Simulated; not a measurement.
# Simulated STM of Al(110)-(1x2)-Sn surface alloy

Wanted: filled- and empty-state images of Al(110)-(1x2)-Sn surface alloy.

Program: an electronic-structure code. Level of theory: plane-wave DFT, PBE, built-in PAW, in the first sound run; inputs show where later runs differ. Results are calculated unless marked as measured.

### 1. Set-up

The cell holds 10 atoms: 9 Al and 1 Sn. Its edges and angles: a = 8.100 Å, b = 2.864 Å, c = 23.316 Å, α = 90.0°, β = 90.0°, γ = 90.0°. Vacuum lies along c.

As a file:

```cif
data_structure
_symmetry_space_group_name_H-M 'P 1'
_symmetry_Int_Tables_number 1
_cell_length_a 8.1000
_cell_length_b 2.8638
_cell_length_c 23.3156
_cell_angle_alpha 90.000
_cell_angle_beta 90.000
_cell_angle_gamma 90.000
_cell_volume 540.84
loop_
_atom_site_label
_atom_site_type_symbol
_atom_site_fract_x
_atom_site_fract_y
_atom_site_fract_z
_atom_site_occupancy
Al1 Al 0.00000 0.00000 0.36456 1
Al2 Al 0.50000 0.00000 0.36456 1
Al3 Al 0.25000 0.50000 0.42598 1
Al4 Al 0.75000 0.50000 0.42598 1
Al5 Al 0.00000 0.00000 0.48739 1
Al6 Al 0.50000 0.00000 0.48739 1
Al7 Al 0.25000 0.50000 0.54880 1
Al8 Al 0.75000 0.50000 0.54880 1
Al9 Al 0.00000 0.00000 0.61022 1
Sn10 Sn 0.50000 0.00000 0.63544 1
```

### 2. Relaxation

The structure is relaxed first, because levels and dipoles at a surface follow the positions of the outer atoms.

Input file input.yaml:

```yaml
crystal:
  lattice:
    - [8.1, 0.0, 0.0]
    - [0.0, 2.8637824638, 0.0]
    - [0.0, 0.0, 23.3155649276]
  atoms:
    - { symbol: Al, position: [0.0, 0.0, 0.3645633304] }
    - { symbol: Al, position: [0.5, 0.0, 0.3645633304] }
    - { symbol: Al, position: [0.25, 0.5, 0.4259768641] }
    - { symbol: Al, position: [0.75, 0.5, 0.4259768641] }
    - { symbol: Al, position: [0.0, 0.0, 0.4873903977] }
    - { symbol: Al, position: [0.5, 0.0, 0.4873903977] }
    - { symbol: Al, position: [0.25, 0.5, 0.5488039314] }
    - { symbol: Al, position: [0.75, 0.5, 0.5488039314] }
    - { symbol: Al, position: [0.0, 0.0, 0.6102174651] }
    - { symbol: Sn, position: [0.5, 0.0, 0.6354366696] }
kpoints:
  mp_grid: { grid: [4, 10, 1] }
hamiltonian:
  xc: pbe
scf:
  occupations: { method: fermi_dirac, width: 0.1 }
  convergence: { dr2_threshold: 1.0e-08 }
efield:
  axis: 3
  dipole_correction: true
  ramp_position: 0.97
  ramp_width: 0.06
relax:
  f_tol: 0.015
  max_steps: 90
  constraints: [{ sites: [0, 1, 2, 3] }]
output:
  write_potential: true
  write_density: true
  volumetric_format: npy
```

On the command line:

```console
$ dft run input.yaml --threads 2 --pin off --max-ram 3072MiB --backend cpu --events-out ev --progress --plain --runs-dir out
```

Numbers of over 12 decimals in the logs are rounded to 6 here.

Output:

```text
Engine: dft, aarch64-unknown-linux-gnu
Pseudopotentials: kind: paw
Pseudopotential: Al, paw, valence charge 3, recommended cutoff 420 eV (normal), Al.paw
Pseudopotential: Sn, paw, valence charge 14, recommended cutoff 420 eV (normal), Sn.paw
Functional definition: PBE
  parameter kappa = 0.804
  parameter beta = 0.066725
  exchange = pbe_x(kappa = kappa, mu = beta*pi^2/3)
  correlation = pbe_c(beta = beta)
Crystal: 10 atoms, lattice volume = 540.843 Å³
Basis set: ecut = 420 eV, 10603 PW (Γ), exchange–correlation on 120×40×320 points (8 copies of the dense FFT grid, shifted against one another)
Bands: 31, of which v1, the nominal top of the filled ones, is band 21 counted from 1 (20 counted from 0)
Symmetry: 4 space group operations
Space group: Pmm2 (ITA 25), of the structure as read, at distance tolerance 8.1e-5 Å
k-points: 18 of 40
Non-local potential: Al, projectors of the file, l = 0: 2, l = 1: 2, l = 2: 1
Non-local potential: Sn, projectors of the file, l = 0: 2, l = 1: 2, l = 2: 2, l = 3: 2
PAW form: soft (Blöchl's): semilocal exchange-correlation on the pseudo side does not see the compensation charge
PAW one-centre angular grid: Al, 110 points (default); XC on 64 Gauss nodes
PAW one-centre angular grid: Sn, 590 points (default); XC on 64 Gauss nodes
Initial density: superposition of atomic densities (neutral atoms: chi_scale 0, normalization atom), corrected by the library's trained network
Initial wavefunctions: pseudopotential atomic-orbital guess
Functional: x = pbe(κ = 0.804, μ = 0.219515), c = pbe(β = 0.066725)
SCF iter   1: F=—  HF=-10859.005287 eV  |F-HF|=—  |Δ(HF+E_count)|=         —  Δρ=1.36e-3  dr2=7.86e-2  ethr=1.77e-3  p=-0.007 e·Å  D=-2.28e-3 V/Å  ΔV_dip=0.05 eV  dr2_dipole=1.43e-2  V_vac-E_F(+/−)=3.99/3.94 eV  ⟨swp⟩=11.0  Hψ=3507  notcnv=0
efield: sawtooth ramp at fractional position 0.9700 (set: `efield.ramp_position`, or a place that a band, a saddle search or an elastic batch's reference lends), width 0.0600; the density the first Hamiltonian is built on has a dipole p = -0.007 e·Å; the dipole correction subtracts the counter field D = -2.28e-3 V/Å, which shifts the + side's vacuum level by +0.05 eV against the − side's; the planar-averaged density in the ramp window peaks in size at 1.0e-5 e/Å³
preconditioner: auto → LDOS  [metal: Δε(μ)=0.018 eV  Ē_g=6.130 eV  σ=0.100 eV  W_gap=0.05  n_scr=48 (ndim 8)  ℏωp=8.9 eV  f_vac=0.546  D(μ)=5.24/eV (n_scr^D=22)  β→1.0]
SCF iter   2: F=—  HF=-10859.000777 eV  |F-HF|=—  |Δ(HF+E_count)|=   4.51e-3  Δρ=3.91e-4  dr2=2.54e-3  ethr=1.92e-4  p=0.004 e·Å  D=1.29e-3 V/Å  ΔV_dip=-0.03 eV  dr2_dipole=1.38e-4  V_vac-E_F(+/−)=4.00/4.03 eV  ⟨swp⟩=2.1  Hψ=822  notcnv=0  defer=8
SCF iter   3: F=—  HF=-10859.001034 eV  |F-HF|=—  |Δ(HF+E_count)|=   2.57e-4  Δρ=1.47e-4  dr2=4.19e-4  ethr=6.19e-6  p=0.005 e·Å  D=1.62e-3 V/Å  ΔV_dip=-0.04 eV  dr2_dipole=1.06e-6  V_vac-E_F(+/−)=4.00/4.04 eV  ⟨swp⟩=2.7  Hψ=1107  notcnv=0  defer=8
SCF iter   4: F=—  HF=-10859.001013 eV  |F-HF|=—  |Δ(HF+E_count)|=   2.12e-5  Δρ=5.72e-5  dr2=4.78e-5  ethr=1.02e-6  p=0.005 e·Å  D=1.53e-3 V/Å  ΔV_dip=-0.04 eV  dr2_dipole=2.05e-6  V_vac-E_F(+/−)=4.00/4.04 eV  ⟨swp⟩=2.1  Hψ=921  notcnv=0  defer=8
SCF iter   5: F=—  HF=-10859.001315 eV  |F-HF|=—  |Δ(HF+E_count)|=   3.02e-4  Δρ=2.16e-5  dr2=6.85e-6  ethr=1.16e-7  p=0.005 e·Å  D=1.63e-3 V/Å  ΔV_dip=-0.04 eV  dr2_dipole=1.30e-7  V_vac-E_F(+/−)=4.00/4.04 eV  ⟨swp⟩=2.1  Hψ=937  notcnv=0  defer=8
SCF iter   6: F=—  HF=-10859.001295 eV  |F-HF|=—  |Δ(HF+E_count)|=   2.07e-5  Δρ=4.80e-6  dr2=5.03e-7  ethr=1.67e-8  p=0.005 e·Å  D=1.65e-3 V/Å  ΔV_dip=-0.04 eV  dr2_dipole=2.59e-8  V_vac-E_F(+/−)=4.00/4.04 eV  ⟨swp⟩=2.0  Hψ=947  notcnv=0  defer=8
SCF iter   7: F=—  HF=-10859.001295 eV  |F-HF|=—  |Δ(HF+E_count)|=   1.87e-7  Δρ=1.55e-6  dr2=3.70e-8  ethr=1.23e-9  p=0.005 e·Å  D=1.66e-3 V/Å  ΔV_dip=-0.04 eV  dr2_dipole=1.02e-9  V_vac-E_F(+/−)=4.00/4.04 eV  ⟨swp⟩=2.6  Hψ=839  notcnv=0  defer=8
SCF iter   8: F=-10859.001295 eV  HF=-10859.001295 eV  |F-HF|=4.93e-9  |Δ(HF+E_count)|=   3.18e-8  Δρ=3.62e-7  dr2=1.56e-9  ethr=2.44e-11  p=0.005 e·Å  D=1.67e-3 V/Å  ΔV_dip=-0.04 eV  dr2_dipole=1.32e-11  V_vac-E_F(+/−)=4.00/4.04 eV  ⟨swp⟩=10.3  Hψ=3856  notcnv=0
SCF 1 converged in 8 iterations: F = -10859.001295 eV  dr2 = 1.56e-9
  greatest PAW one-centre occupation: 0.991 electrons in one spin orbital (limit 2), on the Sn atom at site 9 (counted from 0), in its partial waves of l = 2
relax step   1: F+E_penalty+E_count = -10859.00129499 eV  Δ(F+E_penalty+E_count) = +0.000e0 eV  max|allowed force component| = 4.105e-1 eV/Å  Δτ_max = 0.0000 Å  (8 SCF iters, accepted)
Initial density: handed on by an earlier stage of this run
Initial wavefunctions: those handed on with the density
iter 1 solved again at ethr=2.24e-4 eV; its pass at ethr=3.10e-3 eV (dr2=9.18e-2 eV) is discarded
SCF iter   1: F=—  HF=-10859.088946 eV  |F-HF|=—  |Δ(HF+E_count)|=         —  Δρ=1.88e-3  dr2=9.54e-2  ethr=2.24e-4  p=0.005 e·Å  D=1.67e-3 V/Å  ΔV_dip=-0.04 eV  dr2_dipole=8.55e-3  V_vac-E_F(+/−)=4.00/4.04 eV  ⟨swp⟩=1.4  Hψ=2801  notcnv=0  defer=9
efield: sawtooth ramp at fractional position 0.9700 (set: `efield.ramp_position`, or a place that a band, a saddle search or an elastic batch's reference lends), width 0.0600; the density the first Hamiltonian is built on has a dipole p = 0.005 e·Å; the dipole correction subtracts the counter field D = 1.67e-3 V/Å, which shifts the + side's vacuum level by -0.04 eV against the − side's; the planar-averaged density in the ramp window peaks in size at 9.4e-8 e/Å³
preconditioner: auto → LDOS  [metal: Δε(μ)=0.081 eV  Ē_g=6.213 eV  σ=0.100 eV  W_gap=0.19  n_scr=48 (ndim 8)  ℏωp=8.9 eV  f_vac=0.552  D(μ)=4.76/eV (n_scr^D=22)  β→1.0]
SCF iter   2: F=—  HF=-10859.078593 eV  |F-HF|=—  |Δ(HF+E_count)|=   1.04e-2  Δρ=9.41e-4  dr2=1.07e-2  ethr=2.24e-4  p=0.004 e·Å  D=1.44e-3 V/Å  ΔV_dip=-0.03 eV  dr2_dipole=2.30e-5  V_vac-E_F(+/−)=3.98/4.01 eV  ⟨swp⟩=2.8  Hψ=1036  notcnv=0  defer=9
SCF iter   3: F=—  HF=-10859.077549 eV  |F-HF|=—  |Δ(HF+E_count)|=   1.04e-3  Δρ=3.92e-4  dr2=2.50e-3  ethr=2.60e-5  p=0.002 e·Å  D=8.30e-4 V/Å  ΔV_dip=-0.02 eV  dr2_dipole=4.71e-6  V_vac-E_F(+/−)=3.99/4.01 eV  ⟨swp⟩=2.0  Hψ=959  notcnv=0  defer=9
SCF iter   4: F=—  HF=-10859.077003 eV  |F-HF|=—  |Δ(HF+E_count)|=   5.46e-4  Δρ=7.81e-5  dr2=1.39e-4  ethr=6.11e-6  p=0.003 e·Å  D=1.12e-3 V/Å  ΔV_dip=-0.03 eV  dr2_dipole=7.71e-6  V_vac-E_F(+/−)=3.98/4.01 eV  ⟨swp⟩=2.1  Hψ=898  notcnv=0  defer=9
[...]
SCF iter   3: F=—  HF=-10859.080508 eV  |F-HF|=—  |Δ(HF+E_count)|=   1.64e-5  Δρ=5.19e-5  dr2=3.50e-5  ethr=6.41e-7  p=0.004 e·Å  D=1.31e-3 V/Å  ΔV_dip=-0.03 eV  dr2_dipole=1.02e-6  V_vac-E_F(+/−)=3.97/4.00 eV  ⟨swp⟩=2.0  Hψ=936  notcnv=0  defer=10
SCF iter   4: F=—  HF=-10859.080833 eV  |F-HF|=—  |Δ(HF+E_count)|=   3.24e-4  Δρ=1.81e-5  dr2=3.36e-6  ethr=8.53e-8  p=0.004 e·Å  D=1.33e-3 V/Å  ΔV_dip=-0.03 eV  dr2_dipole=6.01e-8  V_vac-E_F(+/−)=3.97/4.00 eV  ⟨swp⟩=2.0  Hψ=939  notcnv=0  defer=10
SCF iter   5: F=—  HF=-10859.080816 eV  |F-HF|=—  |Δ(HF+E_count)|=   1.74e-5  Δρ=5.16e-6  dr2=3.85e-7  ethr=8.18e-9  p=0.004 e·Å  D=1.33e-3 V/Å  ΔV_dip=-0.03 eV  dr2_dipole=5.82e-8  V_vac-E_F(+/−)=3.97/4.00 eV  ⟨swp⟩=2.0  Hψ=955  notcnv=0  defer=10
SCF iter   6: F=—  HF=-10859.080816 eV  |F-HF|=—  |Δ(HF+E_count)|=   1.05e-7  Δρ=1.61e-6  dr2=3.34e-8  ethr=9.40e-10  p=0.004 e·Å  D=1.35e-3 V/Å  ΔV_dip=-0.03 eV  dr2_dipole=4.58e-11  V_vac-E_F(+/−)=3.97/4.00 eV  ⟨swp⟩=2.0  Hψ=929  notcnv=0  defer=10
SCF iter   7: F=-10859.080816 eV  HF=-10859.080816 eV  |F-HF|=9.88e-9  |Δ(HF+E_count)|=   2.54e-8  Δρ=5.04e-7  dr2=2.59e-9  ethr=2.44e-11  p=0.004 e·Å  D=1.35e-3 V/Å  ΔV_dip=-0.03 eV  dr2_dipole=3.45e-11  V_vac-E_F(+/−)=3.97/4.00 eV  ⟨swp⟩=10.0  Hψ=3818  notcnv=0
SCF 3 converged in 7 iterations: F = -10859.080816 eV  dr2 = 2.59e-9
relax step   3: F+E_penalty+E_count = -10859.08081573 eV  Δ(F+E_penalty+E_count) = -3.504e-3 eV  max|allowed force component| = 2.414e-2 eV/Å  Δτ_max = 0.0492 Å  (7 SCF iters, accepted)
SCF iter   1: F=—  HF=-10859.080821 eV  |F-HF|=—  |Δ(HF+E_count)|=         —  Δρ=1.19e-4  dr2=5.86e-4  ethr=2.18e-6  p=0.004 e·Å  D=1.35e-3 V/Å  ΔV_dip=-0.03 eV  dr2_dipole=6.60e-5  V_vac-E_F(+/−)=3.97/4.00 eV  ⟨swp⟩=2.3  Hψ=1335  notcnv=0  defer=9
efield: sawtooth ramp at fractional position 0.9700 (set: `efield.ramp_position`, or a place that a band, a saddle search or an elastic batch's reference lends), width 0.0600; the density the first Hamiltonian is built on has a dipole p = 0.004 e·Å; the dipole correction subtracts the counter field D = 1.35e-3 V/Å, which shifts the + side's vacuum level by -0.03 eV against the − side's; the planar-averaged density in the ramp window peaks in size at 1.2e-7 e/Å³
preconditioner: auto → LDOS  [metal: Δε(μ)=0.099 eV  Ē_g=6.217 eV  σ=0.100 eV  W_gap=0.24  n_scr=48 (ndim 8)  ℏωp=8.9 eV  f_vac=0.553  D(μ)=4.75/eV (n_scr^D=22)  β→1.0]
SCF iter   2: F=—  HF=-10859.080748 eV  |F-HF|=—  |Δ(HF+E_count)|=   7.24e-5  Δρ=6.85e-5  dr2=7.78e-5  ethr=1.43e-6  p=0.004 e·Å  D=1.43e-3 V/Å  ΔV_dip=-0.03 eV  dr2_dipole=2.37e-6  V_vac-E_F(+/−)=3.97/4.00 eV  ⟨swp⟩=2.4  Hψ=899  notcnv=0  defer=10
SCF iter   3: F=—  HF=-10859.081079 eV  |F-HF|=—  |Δ(HF+E_count)|=   3.30e-4  Δρ=2.15e-5  dr2=1.12e-5  ethr=1.90e-7  p=0.004 e·Å  D=1.46e-3 V/Å  ΔV_dip=-0.03 eV  dr2_dipole=1.33e-7  V_vac-E_F(+/−)=3.97/4.00 eV  ⟨swp⟩=2.3  Hψ=909  notcnv=0  defer=10
SCF iter   4: F=—  HF=-10859.081077 eV  |F-HF|=—  |Δ(HF+E_count)|=   1.75e-6  Δρ=5.14e-6  dr2=8.45e-7  ethr=2.73e-8  p=0.004 e·Å  D=1.45e-3 V/Å  ΔV_dip=-0.03 eV  dr2_dipole=9.84e-8  V_vac-E_F(+/−)=3.97/4.00 eV  ⟨swp⟩=2.2  Hψ=937  notcnv=0  defer=10
SCF iter   5: F=—  HF=-10859.081058 eV  |F-HF|=—  |Δ(HF+E_count)|=   1.84e-5  Δρ=1.29e-6  dr2=2.84e-8  ethr=2.06e-9  p=0.004 e·Å  D=1.46e-3 V/Å  ΔV_dip=-0.03 eV  dr2_dipole=2.07e-9  V_vac-E_F(+/−)=3.97/4.00 eV  ⟨swp⟩=2.8  Hψ=960  notcnv=0  defer=10
SCF iter   6: F=-10859.081059 eV  HF=-10859.081059 eV  |F-HF|=8.01e-9  |Δ(HF+E_count)|=   3.70e-8  Δρ=3.96e-7  dr2=1.67e-9  ethr=2.44e-11  p=0.004 e·Å  D=1.45e-3 V/Å  ΔV_dip=-0.03 eV  dr2_dipole=6.04e-12  V_vac-E_F(+/−)=3.97/4.00 eV  ⟨swp⟩=9.8  Hψ=3726  notcnv=0
SCF 4 converged in 6 iterations: F = -10859.081059 eV  dr2 = 1.67e-9
relax step   4: F+E_penalty+E_count = -10859.08105851 eV  Δ(F+E_penalty+E_count) = -2.428e-4 eV  max|allowed force component| = 5.947e-3 eV/Å  Δτ_max = 0.0067 Å  (6 SCF iters, accepted)
NSCF: frozen V_eff on 18 k-points
the band table was solved once a step of the walk had ended and its energy, with any forces and stress, was formed, with the checks that follow a solve (3677 applications of the Hamiltonian). They found nothing against the state; the energy, forces and stress were not computed again (output.eigenvalues in the input reference)
WARN: The output density's exchange-correlation potential varies sharply where the density is thin. Do not read a vacuum level from v_tot or v_xc, or from such a field of the output density. On a cell that repeats whose density bears no net charge and no dipole along the vacuum's axis use v_es (v_loc + v_h of the components); under efield.dipole_correction with no amplitude use v_es + v_field, which holds any externa [...]
SCF converged after 6 iterations
Free energy (F): -10859.081059 eV
Harris-Foulkes:  -10859.081059 eV  (|F-HF|=8.01e-9)
Internal energy: -10858.923439 eV  (E = F + TS)
E sigma→0 (E₀):  -10859.002249 eV
Entropy (-TS):   -0.157619 eV (-15.762 meV/atom)
Fermi energy:    0.107252 eV
Dipole field:    D = 0.001456 V/Å  (p = 0.004353 e·Å, saw-weighted, corrected)
Work function:   Φ+ = 3.9708 eV   Φ− = 4.0047 eV
Levels:          The Fermi level and band energies are counted from a zero that moves with the ramp; work functions are not
--- Per-component energies (eV) ---
  E_band       = -340.502393
  E_kinetic    = 380.073409
  E_local      = -12650.142534  (includes V_loc(G=0)·N_el)
  E_nonlocal   = 61.858187
  E_hartree    = 6300.815797
  E_xc         = -733.633805
  E_vxc        = -347.686511  (∫ρ·V_xc dr)
  E_paw        = -8340.847238  (= ΣΔE_a)
  E_vpaw       = -386.202840  (= ΣTr[D̂ρ^β])
  E_aug_tail   = -0.000020  (compensation charges beyond the density's cutoff)
  E_efield     = 0.000003  (sawtooth field / dipole correction)
  E_vefield    = -0.035098  (∫n·V_field dr)
  E_ewald      = 4122.952761
  E_smearing   = -0.157619  (= −TS)
  E_closure    = 0.000000  (closes the sum)
  Σ components = -10859.081059   (vs F -10859.081059, Δ=0.00e0)
--- Forces (eV/Å), atoms counted from 1 ---
  atom   1  Al     0.00000000     0.00000000     0.21178354
  atom   2  Al     0.00000000     0.00000000     0.20013459
  atom   3  Al     0.15164842     0.00000000    -0.20588876
  atom   4  Al    -0.15164842     0.00000000    -0.20588876
  atom   5  Al     0.00000000     0.00000000    -0.00594725
  atom   6  Al     0.00000000     0.00000000     0.00454071
  atom   7  Al     0.00121133     0.00000000    -0.00101090
  atom   8  Al    -0.00121133     0.00000000    -0.00101090
  atom   9  Al     0.00000000     0.00000000     0.00411726
  atom  10  Sn     0.00000000     0.00000000    -0.00082967
  max |Σ_I F_I| component: 1.34e-7 eV/Å
--- Band table (eV; the first three rows and the last of 18) ---
  k-point 0: bands = [... 17 lower, -1.1039, -0.8890, -0.8754, -0.1873, 0.4297, 0.8752, 1.5925, 1.8018, ... 6 higher]
  k-point 1: bands = [... 17 lower, -0.9390, -0.7112, -0.6998, -0.0170, 0.5955, 1.0417, 1.7645, 1.9611, ... 6 higher]
  k-point 2: bands = [... 17 lower, -0.5342, -0.1861, -0.1823, 0.4899, 0.8184, 1.1310, 1.4875, 2.1460, ... 6 higher]
  k-point 17: bands = [... 17 lower, -1.0562, -1.0236, -0.9643, -0.9033, -0.1448, 0.1776, 0.3812, 0.7653, ... 6 higher]
--- Relaxed structure (4 steps of the walk, 4 accepted, 0 SCFs on fresh bases) ---
  F+E_penalty+E_count = -10859.08105851 eV   max|allowed force component| = 5.947e-3 eV/Å
  atoms:
    - { symbol: Al, position: [0.0, 0.0, 0.364563] }
    - { symbol: Al, position: [0.500000, 0.0, 0.364563] }
    - { symbol: Al, position: [0.250000, 0.5, 0.425977] }
    - { symbol: Al, position: [0.75, 0.5, 0.425977] }
    - { symbol: Al, position: [0.0, 0.0, 0.486307] }
    - { symbol: Al, position: [0.500000, 0.0, 0.487727] }
    - { symbol: Al, position: [0.253448, 0.5, 0.549316] }
    - { symbol: Al, position: [0.746552, 0.5, 0.549316] }
    - { symbol: Al, position: [0.0, 0.0, 0.605244] }
    - { symbol: Sn, position: [0.500000, 0.0, 0.625493] }
```

Run time: 43 s. Hardware: 2 threads of Arm Neoverse V2, shared host; peak memory 0.72 GiB.

The steps of the relaxation:

| step | energy less that of the first step (eV) | largest force component (eV/Å) |
| --- | --- | --- |
| 1 | 0.0000 | 0.4105 |
| 2 | -0.0760 | 0.0828 |
| 3 | -0.0795 | 0.0241 |
| 4 | -0.0798 | 0.0059 |

The run keeps the 4 symmetry operations that it works with, so distortions that break them were not tested.

The atoms that moved most (Å):

| atom | dx | dy | dz | length |
| --- | --- | --- | --- | --- |
| Sn10 | 0.000 | 0.000 | -0.232 | 0.232 |
| Al9 | 0.000 | 0.000 | -0.116 | 0.116 |
| Al7 | 0.028 | 0.000 | 0.012 | 0.030 |
| Al8 | -0.028 | 0.000 | 0.012 | 0.030 |
| Al5 | 0.000 | 0.000 | -0.025 | 0.025 |
| Al6 | 0.000 | 0.000 | 0.008 | 0.008 |

Numbers from this step:

| Item | Value |
| --- | --- |
| energy at zero smearing | -10859.0022 eV |
| work function, upper face | 3.971 eV |
| work function, lower face | 4.005 eV |
| dipole along the normal | 0.004353 e·Å |
| step between the vacuum levels | -0.03395 eV |

The relaxation took 4 steps and lowered the energy by 0.080 eV; the largest force on the free atoms ends at 0.0059 eV/Å.

The work function of the upper face is 3.97 eV.

[end of part 1 of 3]

[Logs are printed without paths, hosts, clocks, repeated set-up lines and the standing remarks that a program may print on its own settings, such as how far it seeks lower states.]

[Hosts, paths, dates, database ids (printed as entryN), source tags and the programs' standing remarks are cut or masked in the printed files.]
